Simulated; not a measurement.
# TiSe2 monolayer (1T) under uniaxial strain along a, the zigzag direction, with the width clamped, part 2 of 2

Wanted: the shifts of the zone-centre modes of TiSe2 monolayer (1T) with strain.

DFT PBEsol, scalar-relativistic, plane waves, PAW; PAW set soft_1.

So far. Step 3 (Tight relaxation): The largest force component left is 0.0094 meV/Å, within the tolerances set.

**4. Zone-centre response at rest**

Phonons follow from the second derivative of the energy, found here by linear response.

The modes at rest are the reference of the series.

Contents of input.yaml:

```yaml
crystal:
  lattice:
    - [3.466020114, 0.0, 0.0]
    - [-1.733010057, 3.0016614687, 0.0]
    - [0.0, 0.0, 29.9272]
  atoms:
    - { symbol: Ti, position: [0.0, 0.0, 0.3341441899] }
    - { symbol: Se, position: [0.3333333333, 0.6666666667, 0.3859768077] }
    - { symbol: Se, position: [0.6666666667, 0.3333333333, 0.2823115721] }
  periodic: [true, true, false]
kpoints:
  mp_grid: { grid: [15, 15, 1] }
hamiltonian:
  xc: pbesol
  pseudopotentials: { kind: paw, paw: { folder: soft_1 }, xc_functional: pbe }
scf:
  occupations: { method: methfessel_paxton, width: 0.2 }
output:
  eigenvalues: true
phonons:
  method: dfpt
```

Started as:

```bash
$ dft run input.yaml --threads 4 --pin off --max-ram 16384MiB --backend cpu --events-out ev --progress --plain --runs-dir out
```

Numbers of over 12 decimals in the logs are rounded to 6 here.

The log of the run:

```text
Warning: crystal.symmetry: narrowed to the stabiliser of the run's FFT grids — unitary ops 12 → 6. A phonons.method: dfpt run fills in the rows of the dynamical matrix that it does not solve by its symmetry operations, which is exact only for operations that map its FFT grids onto themselves: filled in by any other, the frequencies could depend on the order in which like atoms are typed, or, by more than the grids' own error, on where the crystal sits among the grids' points. Excluded: 6 operations. The run can therefore solve more perturbations, solve them on more k-points, or both, and cost more. [rest of the remark cut]
[...]
Crystal: 3 atoms, lattice volume = 311.357 Å³
Basis set: ecut = 420 eV, 6059 PW (Γ), exchange–correlation on 48×48×432 points (8 copies of the dense FFT grid, shifted against one another)
Bands: 27, of which v1, the nominal top of the filled ones, is band 22 counted from 1 (21 counted from 0)
Symmetry: 12 space group operations
k-points: 64 of 225 (irreducible under 2 space group operations, time reversal used)
[...]
SCF iter   1: F=—  HF=-13326.240423 eV  |F-HF|=—  |Δ(HF+E_count)|=         —  Δρ=2.23e-2  dr2=1.97e0  ethr=3.10e-3  ⟨swp⟩=11.6  Hψ=10241  notcnv=0
[...]
SCF iter  11: F=-13325.672646 eV  HF=-13325.672646 eV  |F-HF|=5.73e-10  |Δ(HF+E_count)|=   3.72e-9  S|Δr|=    0.00e0  Δρ=4.70e-8  dr2=3.57e-12  ethr=1.00e-12  ⟨swp⟩=14.0  Hψ=12259  notcnv=0
SCF 1 converged in 11 iterations: F = -13325.672646 eV  dr2 = 3.57e-12
[...]
DFPT response loops at Γ: preconditioner auto → none (partly filled bands, converged f_vac=0.772); β = 0.50; Broyden in place of MSR1
SCF converged after 11 iterations
[...]
Free energy (F): -13325.672646 eV
[...]
Internal energy: -13325.674462 eV  (E = F + TS)
E sigma→0 (E₀):  -13325.673100 eV
Entropy (-TS):   0.001816 eV (0.605 meV/atom)
Fermi energy:    -5.320408 eV
Step filling:    the computed levels leave a gap of 0.0000 eV = 0.0 smearing widths at the electron count; against every level under it full and every level over it empty, smearing changes F+E_penalty+E_count by +0.226 meV and its σ→0 estimate by -0.228 meV
[...]
--- Band table (eV; the first three rows and the last of 64) ---
  k-point 0: bands = [... 18 lower, -7.4400, -6.8537, -4.7932, -4.7932, -4.6592, -4.6592, -4.5218, -1.5967, ... 1 higher]
  k-point 1: bands = [... 18 lower, -7.4259, -6.6339, -5.4075, -5.1788, -4.6681, -4.3018, -4.2195, -1.8907, ... 1 higher]
  k-point 2: bands = [... 18 lower, -7.3928, -6.4341, -6.3067, -5.5971, -4.7489, -3.9742, -3.9729, -2.3905, ... 1 higher]
  k-point 63: bands = [... 18 lower, -8.2049, -7.9703, -7.7500, -7.0209, -4.3888, -3.9263, -3.5335, -2.7078, ... 1 higher]
--- Phonons (Γ-DFPT): 6 representative perturbations + reference, on 64 of 225 k-points (Σ response iterations 32) ---
  ASR residual: 1.831e-5 → 0.000e0 eV/Å²; symmetrization residual: 1.070e-5 eV/Å²
  The last average, over the group as it would stand without the narrowing to the FFT grids, took up to 2.489e-6 eV/Å² of the zone centre's force constants
  ASR residual per site (eV/Å²): 1.80e-5 1.83e-5 4.33e-6
  Γ frequencies (cm⁻¹): 0.00 0.00 0.00 136.90 136.90 141.57 141.57 194.55 308.35
  non-analytic LO–TO correction: not included (Born effective charges unavailable; polar crystals: no LO–TO splitting at Γ)
```

Elapsed: 3.6 min, on 4 threads of Arm Neoverse N1, shared host; peak memory 2 GiB.

Numbers from this step:

* sum-rule residual before enforcement: 1.83e-5 eV/Å²
* point group: -3m
* highest optical mode at the zone centre (no LO-TO term): 308.4 cm⁻¹
* lowest optical zone-centre mode: 136.9 cm⁻¹

Patterns of degenerate modes are one choice out of their space. The modes at Γ (shares of kinetic energy by element, %):

| mode | frequency (cm⁻¹) | symmetry | Ti % | Se % |
| --- | --- | --- | --- | --- |
| 1 | 0.0 | acoustic | 23 | 77 |
| 2 | 0.0 | acoustic | 23 | 77 |
| 3 | 0.0 | acoustic | 23 | 77 |
| 4 | 136.9 | Eg | 0 | 100 |
| 5 | 136.9 | Eg | 0 | 100 |
| 6 | 141.6 | Eu | 77 | 23 |
| 7 | 141.6 | Eu | 77 | 23 |
| 8 | 194.6 | A1g | 0 | 100 |
| 9 | 308.4 | A2u | 77 | 23 |

Displacements in mode 5 (136.9 cm⁻¹), the largest set to 1:
```
Ti1  0.00  0.00  0.00
Se2 -1.00  0.88  0.00
Se3  1.00 -0.88  0.00
```

Displacements in mode 7 (141.6 cm⁻¹), the largest set to 1:
```
Ti1 -0.11  1.00  0.00
Se2  0.03 -0.30  0.00
Se3  0.03 -0.30  0.00
```

Before it was imposed, the acoustic sum rule was missed by 1.8e-5 eV/Å². Small misses are needed for a sound result but don't prove that mesh and cutoff are converged. The lowest optical mode is real, 137 cm⁻¹.

**5. A member of the series: uniaxial strain of +5 % along a, the zigzag direction, with the width clamped**

The cell takes a uniaxial strain of +5 % along a, the zigzag direction, with the width clamped. The cell is held, and the atoms relax in it.

input.yaml, the sections that differ from step 4:

```yaml
crystal:
  lattice:
    - [3.6393211195, 0.0, 0.0]
    - [-1.8196605598, 3.0016614687, 0.0]
    - [0.0, 0.0, 29.9272]
  atoms:
    - { symbol: Ti, position: [0.0, 0.0, 0.3341441899] }
    - { symbol: Se, position: [0.3362365638, 0.6724731277, 0.3849621995] }
    - { symbol: Se, position: [0.6637634362, 0.3275268723, 0.2833261803] }
  periodic: [true, true, false]
output:
  forces: true
  stress: true
  eigenvalues: true
relax:
  adjacent_minimum: "off"
  f_tol: 0.001
  max_steps: 60
# kpoints, hamiltonian, scf: as in step 4
# phonons: removed
```

The log of the run:

```text
[...]
--- Relaxed structure (5 steps of the walk, 5 accepted, 0 SCFs on fresh bases) ---
  F+E_penalty+E_count = -13325.62414483 eV   max|allowed force component| = 7.562e-4 eV/Å
  cell:  # Å, volume = 326.9250 Å³
    - [3.6393211195, 3.031095341895622e-11, 0.0]
    - [-1.819660559775, 3.001661, 0.0]
    - [0.0, 0.0, 29.9272]
  atoms:
    - { symbol: Ti, position: [0.0, 0.0, 0.3341441899] }
    - { symbol: Se, position: [0.336908, 0.673815, 0.384717] }
    - { symbol: Se, position: [0.663092, 0.326185, 0.283572] }
[key lines of the parts left out:]
SCF converged after 6 iterations
Free energy (F): -13325.624145 eV
Fermi energy:    -5.386093 eV
P = ½ c Tr σ = -1.7573 N/m
```

Run time: 73 s. Hardware: 4 threads; peak memory 0.91 GiB.

Step by step:

| step | energy less that of the first step (eV) | largest force component (eV/Å) |
| --- | --- | --- |
| 1 | 0.0000 | 0.0738 |
| 2 | -0.0003 | 0.0582 |
| 3 | -0.0006 | 0.0029 |
| 4 | -0.0006 | 0.0029 |
| 5 | -0.0006 | 0.0008 |

The run keeps the 4 symmetry operations that it works with, so distortions that break them were not tested.

Final coordinates:

```xyz
3
Lattice="3.6393 0.0000 0.0000 -1.8197 3.0017 0.0000 0.0000 0.0000 29.9272" Properties=species:S:1:pos:R:3
Ti    0.0000    0.0000   10.0000
Se    0.0000    2.0226   11.5135
Se    1.8197    0.9791    8.4865
```

Numbers from this step:

| Quantity | Value |
| --- | --- |
| area per atom | 3.641 Å² |

The largest force component left is 0.76 meV/Å.

**6. Modes of this member: uniaxial strain of +5 % along a, the zigzag direction, with the width clamped**

The zone-centre modes follow for uniaxial strain of +5 % along a, the zigzag direction, with the width clamped.

input.yaml, the sections that differ from step 5:

```yaml
crystal:
  lattice:
    - [3.6393211195, 0.0, 0.0]
    - [-1.8196605598, 3.0016614687, 0.0]
    - [0.0, 0.0, 29.9272]
  atoms:
    - { symbol: Ti, position: [0.0, 0.0, 0.3341441899] }
    - { symbol: Se, position: [0.3369076671, 0.6738153342, 0.3847166361] }
    - { symbol: Se, position: [0.6630923329, 0.3261846658, 0.2835717437] }
  periodic: [true, true, false]
output:
  eigenvalues: true
phonons:
  method: dfpt
# kpoints, hamiltonian, scf: as in step 5
# relax: removed
```

The log of the run:

```text
[...]
Crystal: 3 atoms, lattice volume = 326.925 Å³
Basis set: ecut = 420 eV, 6333 PW (Γ), exchange–correlation on 60×60×432 points (8 copies of the dense FFT grid, shifted against one another)
Bands: 27, of which v1, the nominal top of the filled ones, is band 22 counted from 1 (21 counted from 0)
Symmetry: 4 space group operations
k-points: 64 of 225 (irreducible under 2 space group operations, time reversal used)
[...]
SCF iter   1: F=—  HF=-13326.219335 eV  |F-HF|=—  |Δ(HF+E_count)|=         —  Δρ=2.41e-2  dr2=2.31e0  ethr=3.10e-3  ⟨swp⟩=11.0  Hψ=9963  notcnv=0
[...]
SCF iter  11: F=-13325.624145 eV  HF=-13325.624145 eV  |F-HF|=2.44e-10  |Δ(HF+E_count)|=  9.64e-10  S|Δr|=    0.00e0  Δρ=4.49e-8  dr2=7.08e-12  ethr=1.00e-12  ⟨swp⟩=12.0  Hψ=13949  notcnv=0
SCF 1 converged in 11 iterations: F = -13325.624145 eV  dr2 = 7.08e-12
[...]
SCF converged after 11 iterations
[...]
Free energy (F): -13325.624145 eV
[...]
Internal energy: -13325.626080 eV  (E = F + TS)
E sigma→0 (E₀):  -13325.624629 eV
Entropy (-TS):   0.001935 eV (0.645 meV/atom)
Fermi energy:    -5.386092 eV
[...]
--- Band table (eV; the first three rows and the last of 64) ---
  k-point 0: bands = [... 18 lower, -7.5711, -6.7040, -5.1288, -5.0858, -4.8977, -4.8169, -4.5358, -1.8748, ... 1 higher]
  k-point 1: bands = [... 18 lower, -7.8097, -6.5121, -5.5755, -5.4805, -4.7499, -4.6688, -4.3333, -2.0450, ... 1 higher]
  k-point 2: bands = [... 18 lower, -7.7980, -6.4008, -6.2363, -6.0197, -4.8129, -4.3192, -4.1278, -2.5179, ... 1 higher]
  k-point 63: bands = [... 18 lower, -8.2884, -8.0637, -7.7157, -6.9571, -4.5213, -4.0874, -3.9718, -2.7943, ... 1 higher]
[...]
ASR residual: 5.571e-5 → 0.000e0 eV/Å²; symmetrization residual: 1.506e-5 eV/Å²
[...]
ASR residual per site (eV/Å²): 5.57e-5 2.82e-5 2.48e-5
  Γ frequencies (cm⁻¹): 0.00 0.00 0.00 122.92 134.94 137.61 138.12 188.82 290.84
[...]
```

It took 5.4 min on 4 threads; peak memory 2.2 GiB; 21 min of CPU time.

This step gave:

```
sum-rule residual before enforcement                    : 5.57e-5 eV/Å²
point group                                             : 2/m
highest optical mode at the zone centre (no LO-TO term) : 290.8 cm⁻¹
lowest optical zone-centre mode                         : 122.9 cm⁻¹
```

Patterns of degenerate modes are one choice out of their space. Modes at Γ, with each element's share of the kinetic energy:

| mode | frequency (cm⁻¹) | symmetry | Ti % | Se % |
| --- | --- | --- | --- | --- |
| 1 | 0.0 | acoustic | 23 | 77 |
| 2 | 0.0 | acoustic | 23 | 77 |
| 3 | 0.0 | acoustic | 23 | 77 |
| 4 | 122.9 | Bu | 77 | 23 |
| 5 | 134.9 | Bg | 0 | 100 |
| 6 | 137.6 | Au | 77 | 23 |
| 7 | 138.1 | Ag | 0 | 100 |
| 8 | 188.8 | Ag | 0 | 100 |
| 9 | 290.8 | Bu | 77 | 23 |

The lowest optical mode is real, 123 cm⁻¹, and the highest lies at 290.8 cm⁻¹.

Between step 4 and this run (strain 5 %) the value for the highest optical mode at the zone centre (no LO-TO term) moves from 308 cm⁻¹ to 291 cm⁻¹ (-6 %).

**7. Relaxation of a member: uniaxial strain of -3 % along a, the zigzag direction, with the width clamped**

The cell takes a uniaxial strain of -3 % along a, the zigzag direction, with the width clamped. The cell is held, and the atoms relax in it.

input.yaml, the sections that differ from step 6:

```yaml
crystal:
  lattice:
    - [3.3620395106, 0.0, 0.0]
    - [-1.6810197553, 3.0016614687, 0.0]
    - [0.0, 0.0, 29.9272]
  atoms:
    - { symbol: Ti, position: [0.0, 0.0, 0.3341441899] }
    - { symbol: Se, position: [0.3317313469, 0.6634626938, 0.3864948263] }
    - { symbol: Se, position: [0.6682686531, 0.3365373062, 0.2817935535] }
  periodic: [true, true, false]
output:
  forces: true
  stress: true
  eigenvalues: true
relax:
  adjacent_minimum: "off"
  f_tol: 0.001
  max_steps: 60
# kpoints, hamiltonian, scf: as in step 6
# phonons: removed
```

The log of the run:

```text
[...]
Crystal: 3 atoms, lattice volume = 302.016 Å³
Basis set: ecut = 420 eV, 5907 PW (Γ), exchange–correlation on 48×48×432 points (8 copies of the dense FFT grid, shifted against one another)
Bands: 27, of which v1, the nominal top of the filled ones, is band 22 counted from 1 (21 counted from 0)
Symmetry: 4 space group operations
[...]
--- Relaxed structure (4 steps of the walk, 4 accepted, 0 SCFs on fresh bases) ---
  F+E_penalty+E_count = -13325.65309550 eV   max|allowed force component| = 9.136e-4 eV/Å
  cell:  # Å, volume = 302.0165 Å³
    - [3.3620395106, 0.0, 0.0]
    - [-1.6810197553, 3.0016614687, 0.0]
    - [0.0, 0.0, 29.9272]
  atoms:
    - { symbol: Ti, position: [0, 0.0, 0.3341441899] }
    - { symbol: Se, position: [0.330899, 0.661799, 0.386765] }
    - { symbol: Se, position: [0.669101, 0.338201, 0.281524] }
[key lines of the parts left out:]
SCF converged after 5 iterations
Free energy (F): -13325.653096 eV
Fermi energy:    -5.262296 eV
P = ½ c Tr σ = 1.2309 N/m
```

Elapsed: 57 s, on 4 threads; peak memory 0.86 GiB.

Step by step:

| step | energy less that of the first step (eV) | largest force component (eV/Å) |
| --- | --- | --- |
| 1 | 0.0000 | 0.0931 |
| 2 | -0.0007 | 0.0486 |
| 3 | -0.0009 | 0.0042 |
| 4 | -0.0009 | 0.0009 |

Forces are held to the 4 operations that the run works with; a distortion that breaks them can't arise in this run.

Final coordinates:

```xyz
3
Lattice="3.3620 0.0000 0.0000 -1.6810 3.0017 0.0000 0.0000 0.0000 29.9272" Properties=species:S:1:pos:R:3
Ti    0.0000    0.0000   10.0000
Se    0.0000    1.9865   11.5748
Se    1.6810    1.0152    8.4252
```

Numbers from this step:

| Property | Result |
| --- | --- |
| area per atom | 3.364 Å² |

The largest force component left is 0.91 meV/Å.

**8. Modes of this member: uniaxial strain of -3 % along a, the zigzag direction, with the width clamped**

The zone-centre modes follow for uniaxial strain of -3 % along a, the zigzag direction, with the width clamped.

input.yaml, the sections that differ from step 7:

```yaml
crystal:
  lattice:
    - [3.3620395106, 0.0, 0.0]
    - [-1.6810197553, 3.0016614687, 0.0]
    - [0.0, 0.0, 29.9272]
  atoms:
    - { symbol: Ti, position: [0.0, 0.0, 0.3341441899] }
    - { symbol: Se, position: [0.3308994321, 0.6617988643, 0.3867645126] }
    - { symbol: Se, position: [0.6691005679, 0.3382011357, 0.2815238672] }
  periodic: [true, true, false]
output:
  eigenvalues: true
phonons:
  method: dfpt
# kpoints, hamiltonian, scf: as in step 7
# relax: removed
```

The log of the run:

```text
[...]
Crystal: 3 atoms, lattice volume = 302.016 Å³
Basis set: ecut = 420 eV, 5907 PW (Γ), exchange–correlation on 48×48×432 points (8 copies of the dense FFT grid, shifted against one another)
Bands: 27, of which v1, the nominal top of the filled ones, is band 22 counted from 1 (21 counted from 0)
Symmetry: 4 space group operations
[...]
k-point 2: bands = [... 18 lower, -7.0869, -6.5039, -6.3150, -5.3005, -4.7400, -3.8739, -3.7178, -2.3172, ... 1 higher]
  k-point 63: bands = [... 18 lower, -8.1415, -7.9166, -7.7425, -7.0412, -4.3040, -3.8719, -3.1965, -2.6546, ... 1 higher]
[...]
ASR residual: 5.336e-5 → 0.000e0 eV/Å²; symmetrization residual: 4.538e-6 eV/Å²
[...]
ASR residual per site (eV/Å²): 5.34e-5 9.44e-6 3.25e-5
  Γ frequencies (cm⁻¹): 0.00 0.00 0.00 136.37 136.38 158.95 167.81 197.09 317.98
[...]
[key lines of the parts left out:]
SCF converged after 12 iterations
Free energy (F): -13325.653096 eV
Fermi energy:    -5.262298 eV
```

The job ended after 4.8 min (4 threads; peak memory 2 GiB; 19 min of CPU time).

Numbers from this step:

| Item | Value |
| --- | --- |
| sum-rule residual before enforcement | 5.34e-5 eV/Å² |
| highest optical mode at the zone centre (no LO-TO term) | 318.0 cm⁻¹ |
| lowest optical zone-centre mode | 136.4 cm⁻¹ |

Patterns of degenerate modes are one choice out of their space. The modes at Γ (shares of kinetic energy by element, %):

| mode | frequency (cm⁻¹) | symmetry | Ti % | Se % |
| --- | --- | --- | --- | --- |
| 1 | 0.0 | acoustic | 23 | 77 |
| 2 | 0.0 | acoustic | 23 | 77 |
| 3 | 0.0 | acoustic | 23 | 77 |
| 4 | 136.4 | not assigned | 0 | 100 |
| 5 | 136.4 | not assigned | 0 | 100 |
| 6 | 158.9 | Au | 77 | 23 |
| 7 | 167.8 | Bu | 77 | 23 |
| 8 | 197.1 | Ag | 0 | 100 |
| 9 | 318.0 | Bu | 77 | 23 |

The lowest optical mode is real, 136 cm⁻¹, and the highest lies at 318.0 cm⁻¹.

For the highest optical mode at the zone centre (no LO-TO term), step 4 gave 308 cm⁻¹; this run, with strain -3 %, gives 318 cm⁻¹ (+3 %).

**9. All members side by side**

The members are set side by side, also those not shown above.

Energies are extrapolated to zero smearing, and E0 is that at rest; the cell is clamped and the atoms are relaxed; all runs use 15×15×1 k points and Methfessel-Paxton smearing of 0.2 eV. State of the crystal along the series:

| strain (%) | E - E0 (meV/atom) |
| --- | --- |
| -3 | 6.518 |
| -2 | 2.884 |
| -1 | 0.7049 |
| 0 | 0 |
| 1 | 0.7092 |
| 2 | 2.73 |
| 3 | 5.995 |
| 4 | 10.47 |
| 5 | 16.16 |

Optical modes are counted from below at rest and tracked from member to member by their patterns, and modes that stay within 0.3 cm⁻¹ of each other stand once; labels, where given, are those at rest, then, where named, those of the strained cell; the cell is clamped and the atoms are relaxed; all runs use 15×15×1 k points and Methfessel-Paxton smearing of 0.2 eV. Optical modes along the series:

| strain (%) | optical mode 1 Eg to Bg single part (cm⁻¹) | optical mode 2 Eg to Ag single part (cm⁻¹) | optical mode 3 Eu to Bu single part (cm⁻¹) | optical mode 4 Eu to Au single part (cm⁻¹) | optical mode 5 A1g to Ag (cm⁻¹) | optical mode 6 A2u to Bu (cm⁻¹) |
| --- | --- | --- | --- | --- | --- | --- |
| -3 | 136.4 | 136.4 | 167.8 | 158.9 | 197.1 | 318 |
| -2 | 136.7 | 136.5 | 158.3 | 154.3 | 196.3 | 315 |
| -1 | 136.8 | 136.7 | 149.3 | 148.2 | 195.6 | 311.7 |
| 0 | 136.9 | 136.9 | 141.6 | 141.6 | 194.6 | 308.4 |
| 1 | 136.8 | 137.2 | 135.1 | 136.1 | 193.2 | 304.9 |
| 2 | 136.6 | 137.4 | 129.7 | 133.6 | 192 | 301.3 |
| 3 | 136.2 | 137.7 | 126 | 134.1 | 190.9 | 297.8 |
| 4 | 135.6 | 137.9 | 124.1 | 136.2 | 189.9 | 294.3 |
| 5 | 134.9 | 138.1 | 122.9 | 137.6 | 188.8 | 290.8 |

Value and slope at zero strain of a cubic (a lower polynomial where under five rows exist) through the rows within 2 % of rest. Slopes at rest:

| mode | frequency (cm⁻¹) | shift per percent of strain (cm⁻¹) |
| --- | --- | --- |
| optical mode 1 Eg to Bg single part | 136.9 | 0.01 |
| optical mode 2 Eg to Ag single part | 136.9 | 0.24 |
| optical mode 3 Eu to Bu single part | 141.6 | -7.08 |
| optical mode 4 Eu to Au single part | 141.6 | -6.34 |
| optical mode 5 A1g to Ag | 194.5 | -1.2 |
| optical mode 6 A2u to Bu | 308.3 | -3.44 |

**10. Outcome**

```yaml
members: 9
highest_optical_mode_at_the_zone_centre_no_lo_to_term_at_rest: 308.4 cm⁻¹
optical_mode_3_eu_to_bu_single_part_shift_per_percent: -7.08 cm⁻¹
optical_mode_4_eu_to_au_single_part_shift_per_percent: -6.34 cm⁻¹
optical_mode_5_a1g_to_ag_shift_per_percent: -1.20 cm⁻¹
optical_mode_6_a2u_to_bu_shift_per_percent: -3.44 cm⁻¹
```

**Reading.** The strain lowers the symmetry: the level at 141.6 cm⁻¹ splits, into 122.9 and 137.6 cm⁻¹ at +5 %. Within 2 % of rest optical mode 1 Eg to Bg single part, optical mode 4 Eu to Au single part and optical mode 5 A1g to Ag bend away from a straight line, so a single slope holds only near rest. The fastest shift in the table of slopes is -7.1 cm⁻¹ for each percent (optical mode 3 Eu to Bu single part). The width is clamped, so the contraction across the strain that a free sheet shows is left out. These are harmonic frequencies at zero temperature: anharmonic shifts, linewidths and thermal expansion are left out. With no gap, or one that is small against the smearing, the frequencies hang on the k mesh and the smearing, most of all near Kohn anomalies. A semilocal functional can close a gap that the real compound would have, so the metallic treatment may be an artefact of the level. The starting cell was built on a prototype and not taken from a measurement. The PAW files were made for PBE; the program adapts parts of them to the functional of the run, but their partial waves stay those of PBE, an approximation that was not tested in this session. Only the zone centre was solved, so an instability at another wavevector cannot show here.

[Logs are printed without paths, hosts, clocks, repeated set-up lines and the standing remarks that a program may print on its own settings, such as how far it seeks lower states.]

[Hosts, paths, dates, database ids (printed as entryN), source tags and the programs' standing remarks are cut or masked in the printed files.]
